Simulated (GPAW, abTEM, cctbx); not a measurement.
# MgSc: the scripts behind a bonding study

Short scripts, each with its output. The structure was built from the caesium chloride structure type, with a starting volume within about 10 % of a database entry's, and then relaxed; it need not be the stable form.

## Step 1: Relax the structure

```text
cell
1.0
     3.552671418    0.000000000    0.000000000
     0.000000000    3.552671418    0.000000000
     0.000000000    0.000000000    3.552671418
Mg Sc
1 1
Direct
0.000000000 0.000000000 0.000000000
0.500000000 0.500000000 0.500000000
```

```python
from ase.constraints import FixSymmetry
from ase.filters import FrechetCellFilter
from ase.io import read, write
from ase.optimize import BFGS
from ase.parallel import parprint
from gpaw import GPAW, PW, FermiDirac

atoms = read("start.vasp")
atoms.set_constraint(FixSymmetry(atoms))
atoms.calc = GPAW(mode=PW(570), xc="PBE", kpts={"size": (5, 5, 5), "gamma": True},
                 occupations=FermiDirac(0.1), maxiter=120, symmetry={"tolerance": 1e-5}, txt="relax.txt")
BFGS(FrechetCellFilter(atoms), maxstep=0.15).run(fmax=0.03, steps=40)
parprint("cell  %.4f %.4f %.4f  %.2f %.2f %.2f" % tuple(atoms.cell.cellpar()))
parprint("volume %.3f A^3, largest force %.3f eV/A, largest stress %.2f GPa" % (atoms.get_volume(), abs(atoms.get_forces()).max(), 160.218 * abs(atoms.get_stress()).max()))
atoms.set_constraint()
write("relaxed.vasp", atoms, direct=True)
```

```console
$ OMP_NUM_THREADS=1 mpirun -n 4 gpaw python run.py > gpaw.log
```

```text
      Step        Energy          fmax
BFGS:    0       -6.422363        0.263175
BFGS:    1       -6.425153        0.219751
BFGS:    2       -6.432101        0.007085
cell  3.5934 3.5934 3.5934  90.00 90.00 90.00
volume 46.399 A^3, largest force 0.000 eV/A, largest stress 0.05 GPa
```

Time: 8.9 s on 4 cores of Arm Neoverse V1 (shared host), peak memory 0.63 GiB.

## Step 2: Build the all-electron density and subtract free atoms

```text
cell
1.0
     3.593378370    0.000000000    0.000000000
     0.000000000    3.593378370    0.000000000
     0.000000000    0.000000000    3.593378370
Sc Mg
1 1
Direct
0.500000000 0.500000000 0.500000000
0.000000000 0.000000000 0.000000000
```

```python
import numpy as np
from ase.io import read
from ase.units import Bohr
from gpaw import GPAW, PW, FermiDirac
from gpaw.calculator import GPAW as OldGPAW
from gpaw.mpi import serial_comm, world
from scipy.special import erfc
from scipy.spatial import cKDTree

atoms = read("cell.vasp")
atoms.calc = GPAW(mode=PW(450), xc="PBE", kpts={"size": (7, 7, 7), "gamma": True},
                 occupations=FermiDirac(0.1), maxiter=120, symmetry={"tolerance": 1e-5}, txt="scf.txt")
atoms.get_potential_energy()
rho = atoms.calc.get_all_electron_density(gridrefinement=2)
moments = atoms.get_magnetic_moments() if atoms.calc.get_number_of_spins() == 2 else np.zeros(len(atoms))
total = atoms.get_magnetic_moment() if moments.any() else 0.0
if world.rank == 0:
    free = OldGPAW(mode=PW(450), xc="PBE", txt=None, communicator=serial_comm)
    neutral = atoms.copy()
    neutral.set_initial_magnetic_moments(None)
    free.initialize(neutral)
    free.set_positions(neutral)
    drho = rho - free.get_all_electron_density(gridrefinement=2)
    # GPAW starts from confined atoms: exchange their smooth part for that of the datasets' free atoms
    h = np.stack(np.meshgrid(*[np.fft.fftfreq(n, 1 / n) for n in drho.shape], indexing="ij"), -1)
    gabs = np.linalg.norm(h @ atoms.cell.reciprocal(), axis=-1)
    tails = np.fft.fftn(free.get_pseudo_density(gridrefinement=2))
    g, form, v0 = np.linspace(0, gabs.max(), 1500), {}, 0
    for e in set(atoms.symbols):
        idx = atoms.symbols.search(e)
        d = free.setups[idx[0]].data
        r, w = d.rgd.r_g * Bohr, d.rgd.r_g**2 * d.rgd.dr_g
        j0 = np.sinc(2 * g[:, None] * r)
        smooth = sum(f * p**2 for f, p in zip(d.f_j, d.phit_jg)) + np.sqrt(4 * np.pi) * d.nct_g
        full = sum(f * p**2 for f, p in zip(d.f_j, d.phi_jg)) + np.sqrt(4 * np.pi) * d.nc_g
        phase = sum(np.exp(-2j * np.pi * h @ s) for s in atoms.get_scaled_positions()[idx])
        tails -= np.interp(gabs, g, j0 @ (smooth * w)) * phase * drho.size / atoms.get_volume()
        form[e] = j0 @ (full * w)
        v0 += 2 * np.pi / 3 * 14.3996 * (full * w * r**2).sum() * len(idx)  # V A^3
    tails *= 0.5 * erfc((gabs - 1.8) / 0.25)  # the tails differ at long wavelengths alone
    drho += np.fft.ifftn(tails).real  # crystal minus superposed spherical free atoms
    np.save("drho.npy", drho)
    dv = atoms.get_volume() / drho.size
    print("grid", drho.shape, " electrons %.3f" % (rho.sum() * dv), " moved by bonding %.3f e" % (abs(drho).sum() * dv / 2))
    pts = np.indices(drho.shape).reshape(3, -1).T / drho.shape @ atoms.cell
    shifts = (np.indices((3, 3, 3)).reshape(3, -1).T - 1) @ atoms.cell
    images = (atoms.positions[None] + shifts[:, None]).reshape(-1, 3)
    dist, idx = cKDTree(images).query(pts, k=4)
    out = drho.ravel()[dist[:, 0] > 0.5]
    print("deformation density beyond 0.5 A of the nuclei: max %.3f, min %.3f e/A^3" % (out.max(), out.min()))
    tie = dist < dist[:, :1] + 1e-4
    q = -np.bincount((idx % len(atoms))[tie], (drho.ravel()[:, None] / tie.sum(1, keepdims=True) * tie)[tie], len(atoms)) * dv
    print("atom        x       y       z   Voronoi charge  moment")
    for a, s, c, m in zip(atoms, atoms.get_scaled_positions(), q, moments):
        print("%-2s%-3d %7.4f %7.4f %7.4f %10.3f %10.2f" % (a.symbol, a.index + 1, *s, c, m))
    np.savez("free.npz", g=g, **form)
    print("mean inner potential of superposed free atoms %.3f V" % (v0 / atoms.get_volume()))
    print("total magnetic moment %.3f muB" % total)
```

```console
$ OMP_NUM_THREADS=1 mpirun -n 4 gpaw python run.py > gpaw.log
```

```text
grid (36, 36, 36)  electrons 33.000  moved by bonding 0.269 e
deformation density beyond 0.5 A of the nuclei: max 0.033, min -0.033 e/A^3
atom        x       y       z   Voronoi charge  moment
Sc1    0.5000  0.5000  0.5000      0.030       0.00
Mg2    0.0000  0.0000  0.0000     -0.030       0.00
mean inner potential of superposed free atoms 14.232 V
total magnetic moment 0.000 muB
```

Time: 6.1 s.

## Step 3: Fourier-transform the difference

```python
from cctbx import adptbx, crystal, miller, xray
from cctbx.eltbx import tiny_pse
import numpy as np

cs = crystal.symmetry(unit_cell=(3.5934, 3.5934, 3.5934, 90, 90, 90), space_group_symbol='Hall: -P 4 2 3')  # Pm-3m
atoms = [  # label, site, U (iso, or U11 U22 U33 U12 U13 U23 in A^2), occupancy
    ("Sc1", (0.5, 0.5, 0.5), 0.0000, 1),
    ("Mg1", (0, 0, 0), 0.0000, 1),
]
xs = xray.structure(crystal_symmetry=cs)
for label, site, u, occ in atoms:
    u = adptbx.u_cif_as_u_star(cs.unit_cell(), u) if isinstance(u, tuple) else u
    xs.add_scatterer(xray.scatterer(label, site=site, u=u, occupancy=occ))
xs.scattering_type_registry(table="wk1995")
drho = np.load("drho.npy")
T = np.array([[1, 0, 0], [0, 1, 0], [0, 0, 1]])  # conventional axes in terms of the primitive ones
dF = np.fft.ifftn(drho) * 46.39902  # electrons a conventional cell, indexed by primitive hkl
ms = miller.build_set(cs, anomalous_flag=False, d_min=0.9).sort("resolution")
iam = ms.structure_factors_from_scatterers(xs, algorithm="direct").f_calc()
p1 = xs.expand_to_p1()
z = np.array([tiny_pse.table(sc.scattering_type).atomic_number() for sc in p1.scatterers()])
x = np.array(p1.sites_frac())
free = np.load("free.npz")
print("static structure factors of the conventional cell: F in electrons, V (Mott-Bethe) in volts")
print("   h  k  l      d  |F| table  |F| free   |F| DFT   change   |V| free  |V| DFT  change %")
for h, d, table in list(zip(ms.indices(), ms.d_spacings().data(), iam.data()))[:16]:
    df = dF[tuple(np.rint(np.linalg.solve(T, h)).astype(int))]
    phase = np.exp(2j * np.pi * x @ h)
    f = sum(np.interp(1 / d, free["g"], free[sc.scattering_type]) * p for sc, p in zip(p1.scatterers(), phase))
    fz = (z * phase).sum()
    c = 14.3996 * d * d / (np.pi * cs.unit_cell().volume())
    v0, v1 = abs(fz - f) * c, abs(fz - f - df) * c
    print("%4d%3d%3d %7.4f %9.3f %9.3f %9.3f %8.3f %9.3f %8.3f %8s" % (h + (d, abs(table), abs(f), abs(f + df), abs(f + df) - abs(f), v0, v1, "%.1f" % (100 * (v1 / v0 - 1)) if v0 > 0.02 else "-")))
```

```console
$ python run.py
```

```text
static structure factors of the conventional cell: F in electrons, V (Mott-Bethe) in volts
   h  k  l      d  |F| table  |F| free   |F| DFT   change   |V| free  |V| DFT  change %
   0  1  0  3.5934     7.304     7.279     7.279    0.000     2.196    2.195     -0.0
   0  1  1  2.5409    24.010    23.970    23.823   -0.147     5.759    5.853      1.6
   1  1  1  2.0747     5.784     5.785     5.842    0.057     1.367    1.343     -1.8
   0  2  0  1.7967    20.696    20.662    20.711    0.049     3.935    3.919     -0.4
   0  2  1  1.6070     4.846     4.875     4.869   -0.006     1.052    1.054      0.1
   1  2  1  1.4670    18.383    18.364    18.396    0.032     3.111    3.105     -0.2
   0  2  2  1.2705    16.622    16.615    16.624    0.008     2.612    2.611     -0.1
   1  2  2  1.1978     3.925     3.973     3.948   -0.025     0.712    0.716      0.5
   0  3  0  1.1978     3.925     3.973     3.955   -0.018     0.712    0.715      0.4
   0  3  1  1.1363    15.244    15.245    15.247    0.002     2.265    2.264     -0.0
   1  3  1  1.0835     3.737     3.781     3.760   -0.021     0.605    0.608      0.4
   2  2  2  1.0373    14.146    14.150    14.135   -0.015     2.004    2.005      0.1
   0  3  2  0.9966     3.646     3.681     3.660   -0.021     0.522    0.524      0.4
   1  3  2  0.9604    13.256    13.260    13.243   -0.018     1.798    1.800      0.1
```

Time: 0.29 s on 1 core of Arm Neoverse V1 (shared host), peak memory 0.07 GiB.

## Step 4: Image through focus

```python
import abtem
import numpy as np
from ase.build import make_supercell
from ase.io import read

abtem.config.set({"dask.lazy": False, "fft": "fftw", "diagnostics.progress_bar": False})
M = [[0, -1, 0], [1, 0, 0], [0, 0, 1]]  # rows: x, y and beam direction in the primitive cell's axes
unit = make_supercell(read("cell.vasp"), M)
unit.set_cell(list(unit.cell.lengths()) + [90, 90, 90], scale_atoms=True)
unit.positions[:, 2] += 0.8983  # keeps atomic planes off the slice boundaries
unit.wrap()
slab = unit * (3, 3, 18)
print(slab.get_chemical_formula(), "| box %.2f x %.2f x %.2f A" % tuple(slab.cell.lengths()))

# change of the potential by bonding, from the DFT deformation density (Poisson's equation term by term)
drho = np.load("drho.npy")
prim = read("cell.vasp")
h = np.stack(np.meshgrid(*[np.fft.fftfreq(n, 1 / n) for n in drho.shape], indexing="ij"), -1).reshape(-1, 3).astype(int)
g2 = ((h @ prim.cell.reciprocal()) ** 2).sum(1)
keep = (g2 > 0) & (g2 < 2.5**2)
shape = (45, 45, 22)
vg = np.zeros(shape, complex)
hm = h[keep] @ np.array(M).T
move = np.exp(-2j * np.pi * hm[:, 2] * (0.8983 / unit.cell[2, 2] - 0.5 / shape[2]))  # the same shift, sampled at mid-points
vg[tuple(hm.T % np.array(shape)[:, None])] = -14.3996 / np.pi * (np.fft.fftn(drho).ravel() / drho.size)[keep] / g2[keep] * move
dV = np.fft.ifftn(vg).real * vg.size
dV = dV.reshape(45, 45, 2, 11).mean(3) * unit.cell[2, 2] / 2  # V A, projected in each slice
dV = np.tile(dV.transpose(2, 0, 1), (18, 3, 3))


def build(atoms):
    p = abtem.Potential(atoms, gpts=(135, 135), slice_thickness=[slab.cell[2, 2] / 36] * 36,
                        parametrization="lobato", projection="infinite", exit_planes=12).build()
    p.array[:] += BONDING * dV
    return p


sigmas = {'Sc': 0.09, 'Mg': 0.098}  # r.m.s. displacement along each axis, A
u = np.array([sigmas[s] for s in slab.symbols])[:, None]
rng = np.random.default_rng(249)


def potentials():
    for _ in range(2):  # frozen phonons, one configuration at a time
        atoms = slab.copy()
        atoms.positions += u * rng.standard_normal((len(atoms), 3))
        atoms.wrap()
        yield build(atoms)


for label, BONDING in (("IAM", 0.0), ("DFT", 1.0)):
    print("=====", label)
    rng = np.random.default_rng(249)  # the same displacements for both
    potential = build(slab)
    print("grid", potential.gpts, "slices", potential.num_slices)
    thickness = potential.exit_thicknesses
    columns = [  # name, x, y (A)
        ("Sc", 1.797, 1.797),
        ("Mg", 0.000, 0.000),
        ("void", 0.000, 1.797),
    ]
    waves = [abtem.PlaneWave(energy=300000).multislice(p) for p in potentials()]
    stack = []
    for defocus in [-150.0, -110.0, -70.0, -30.0, 50.0]:
        ctf = abtem.CTF(energy=300000, Cs=-150000, defocus=defocus, focal_spread=30, semiangle_cutoff=35)
        ims = [w.apply_ctf(ctf).intensity() for w in waves]
        im = sum(ims[1:], ims[0]) / len(ims)
        a = im.array.reshape(len(thickness), 3, -1, 3, im.array.shape[-1] // 3).mean(axis=(1, 3))
        a = a / im.array[0].mean()
        stack.append(a)
        print("defocus %.0f A: intensity at the columns, vacuum = 1" % defocus)
        print("  t (A)     min     max" + "".join("%10s" % c[0][:9] for c in columns))
        for t, b in list(zip(thickness, a))[1:]:
            at = [b[round(x / im.sampling[0]) % b.shape[0], round(y / im.sampling[1]) % b.shape[1]] for _, x, y in columns]
            print("%7.1f %7.3f %7.3f" % (t, b.min(), b.max()) + "".join("%10.3f" % v for v in at))
    print("Scherzer defocus %.0f A, point resolution %.2f A" % (ctf.scherzer_defocus, ctf.point_resolution))
    np.save(label + "_hrtem.npy", np.array(stack))
```

```console
$ python run.py
```

```text
Mg162Sc162 | box 10.78 x 10.78 x 64.68 A
===== IAM
grid (135, 135) slices 36
defocus -150 A: intensity at the columns, vacuum = 1
  t (A)     min     max        Sc        Mg      void
   21.6   0.613   1.723     1.721     1.351     0.722
   43.1   0.272   2.409     2.406     1.616     0.927
   64.7   0.084   2.776     2.768     1.832     1.326
defocus -110 A: intensity at the columns, vacuum = 1
  t (A)     min     max        Sc        Mg      void
   21.6   0.556   1.767     1.759     1.375     1.078
   43.1   0.228   2.341     2.338     1.720     1.287
   64.7   0.072   2.530     2.525     2.004     1.454
defocus -70 A: intensity at the columns, vacuum = 1
  t (A)     min     max        Sc        Mg      void
   21.6   0.724   2.713     2.680     1.801     0.995
   43.1   0.400   4.169     4.158     2.590     1.016
   64.7   0.164   4.729     4.712     3.328     1.070
defocus -30 A: intensity at the columns, vacuum = 1
  t (A)     min     max        Sc        Mg      void
   21.6   0.871   1.816     1.803     1.551     0.969
   43.1   0.648   3.064     3.006     2.533     0.949
   64.7   0.336   3.751     3.723     3.545     0.934
defocus 50 A: intensity at the columns, vacuum = 1
  t (A)     min     max        Sc        Mg      void
   21.6   0.210   1.340     0.213     0.558     0.828
   43.1   0.003   1.632     0.031     0.222     0.790
   64.7   0.009   1.785     0.580     0.152     0.884
Scherzer defocus -67 A, point resolution 0.66 A
===== DFT
grid (135, 135) slices 36
defocus -150 A: intensity at the columns, vacuum = 1
  t (A)     min     max        Sc        Mg      void
   21.6   0.607   1.735     1.733     1.362     0.716
   43.1   0.266   2.430     2.427     1.635     0.920
   64.7   0.079   2.799     2.791     1.857     1.316
defocus -110 A: intensity at the columns, vacuum = 1
  t (A)     min     max        Sc        Mg      void
   21.6   0.556   1.777     1.770     1.385     1.069
   43.1   0.229   2.363     2.360     1.743     1.268
   64.7   0.075   2.555     2.550     2.039     1.427
defocus -70 A: intensity at the columns, vacuum = 1
  t (A)     min     max        Sc        Mg      void
   21.6   0.724   2.722     2.689     1.808     0.987
   43.1   0.399   4.193     4.181     2.611     0.999
   64.7   0.164   4.756     4.740     3.369     1.042
defocus -30 A: intensity at the columns, vacuum = 1
  t (A)     min     max        Sc        Mg      void
   21.6   0.872   1.818     1.806     1.554     0.965
   43.1   0.649   3.069     3.011     2.542     0.939
   64.7   0.335   3.753     3.724     3.565     0.916
defocus 50 A: intensity at the columns, vacuum = 1
  t (A)     min     max        Sc        Mg      void
   21.6   0.209   1.341     0.212     0.556     0.834
   43.1   0.003   1.634     0.031     0.221     0.802
   64.7   0.009   1.787     0.582     0.153     0.905
Scherzer defocus -67 A, point resolution 0.66 A
```

Time: 4.8 s.

## Step 5: Get the inner potential from a slab

```python
import numpy as np
from ase.io import read
from ase.units import Bohr
from gpaw import GPAW, PW, FermiDirac
from gpaw.calculator import GPAW as OldGPAW
from gpaw.mpi import serial_comm, world
from scipy.special import erfc
from ase.build import make_supercell

M = [[0, -1, 0], [1, 0, 0], [0, 0, 1]]  # rows: x, y and surface normal in the primitive cell's axes
unit = make_supercell(read("cell.vasp"), M)
unit.set_cell(list(unit.cell.lengths()) + [90, 90, 90], scale_atoms=True)
unit.positions[:, 2] -= 0.9000
unit.wrap()
atoms = unit * (1, 1, 3)
thickness = atoms.cell[2, 2]
atoms.center(vacuum=6, axis=2)
atoms.pbc = (True, True, False)
atoms.calc = GPAW(mode=PW(450), xc="PBE", kpts={"size": (5, 5, 1), "gamma": True},
                 occupations=FermiDirac(0.1), maxiter=120, symmetry={"tolerance": 1e-5}, poissonsolver={"dipolelayer": "xy"}, txt="slab.txt")
atoms.get_potential_energy()
rho = atoms.calc.get_all_electron_density(gridrefinement=2)
v = atoms.calc.get_electrostatic_potential().mean(axis=(0, 1))
ef = atoms.calc.get_fermi_level()
if world.rank == 0:
    free = OldGPAW(mode=PW(450), xc="PBE", txt=None, communicator=serial_comm)
    neutral = atoms.copy()
    neutral.set_initial_magnetic_moments(None)
    free.initialize(neutral)
    free.set_positions(neutral)
    drho = rho - free.get_all_electron_density(gridrefinement=2)
    # GPAW starts from confined atoms: exchange their smooth part for that of the datasets' free atoms
    h = np.stack(np.meshgrid(*[np.fft.fftfreq(n, 1 / n) for n in drho.shape], indexing="ij"), -1)
    gabs = np.linalg.norm(h @ atoms.cell.reciprocal(), axis=-1)
    tails = np.fft.fftn(free.get_pseudo_density(gridrefinement=2))
    g, form, v0 = np.linspace(0, gabs.max(), 1500), {}, 0
    for e in set(atoms.symbols):
        idx = atoms.symbols.search(e)
        d = free.setups[idx[0]].data
        r, w = d.rgd.r_g * Bohr, d.rgd.r_g**2 * d.rgd.dr_g
        j0 = np.sinc(2 * g[:, None] * r)
        smooth = sum(f * p**2 for f, p in zip(d.f_j, d.phit_jg)) + np.sqrt(4 * np.pi) * d.nct_g
        full = sum(f * p**2 for f, p in zip(d.f_j, d.phi_jg)) + np.sqrt(4 * np.pi) * d.nc_g
        phase = sum(np.exp(-2j * np.pi * h @ s) for s in atoms.get_scaled_positions()[idx])
        tails -= np.interp(gabs, g, j0 @ (smooth * w)) * phase * drho.size / atoms.get_volume()
        form[e] = j0 @ (full * w)
        v0 += 2 * np.pi / 3 * 14.3996 * (full * w * r**2).sum() * len(idx)  # V A^3
    tails *= 0.5 * erfc((gabs - 1.8) / 0.25)  # the tails differ at long wavelengths alone
    drho += np.fft.ifftn(tails).real  # crystal minus superposed spherical free atoms
    n = drho.mean(axis=(0, 1))
    dz = atoms.cell[2, 2] / len(n)
    dV = 180.951 * np.cumsum(np.cumsum(n)) * dz**2  # V; d2V/dz2 = e n / eps0, zero in the vacuum below
    step = dV[-1]
    print(atoms.get_chemical_formula(), "| slab of %.3f A, cell height %.2f A" % (thickness, atoms.cell[2, 2]))
    print("vacuum step across the slab %.3f V" % step)
    print("Fermi level below the vacuum: %.2f eV (bottom), %.2f eV (top)" % (v[3] - ef, v[-4] - ef))
    inside = np.arange(len(n)) * dz
    ramp = np.clip((inside - atoms.cell[2, 2] / 2) / thickness + 0.5, 0, 1) * step
    print("change of the mean inner potential by bonding %.3f V" % ((dV - ramp).sum() * dz / thickness))
    np.save("profile.npy", np.c_[inside, n, dV])
```

```console
$ OMP_NUM_THREADS=1 mpirun -n 4 gpaw python run.py > gpaw.log
```

```text
Mg3Sc3 | slab of 10.780 A, cell height 20.98 A
vacuum step across the slab -0.323 V
Fermi level below the vacuum: 3.18 eV (bottom), 3.47 eV (top)
change of the mean inner potential by bonding -3.029 V
```

Time: 36 s.

[Outputs are excerpts: Python notices, other lines and further rows are left out; steps that failed or that the build refused (PBEsol, TPSS) are not shown.]

[Logs are printed without paths, hosts, clocks, repeated set-up lines and the standing remarks that a program may print on its own settings, such as how far it seeks lower states.]
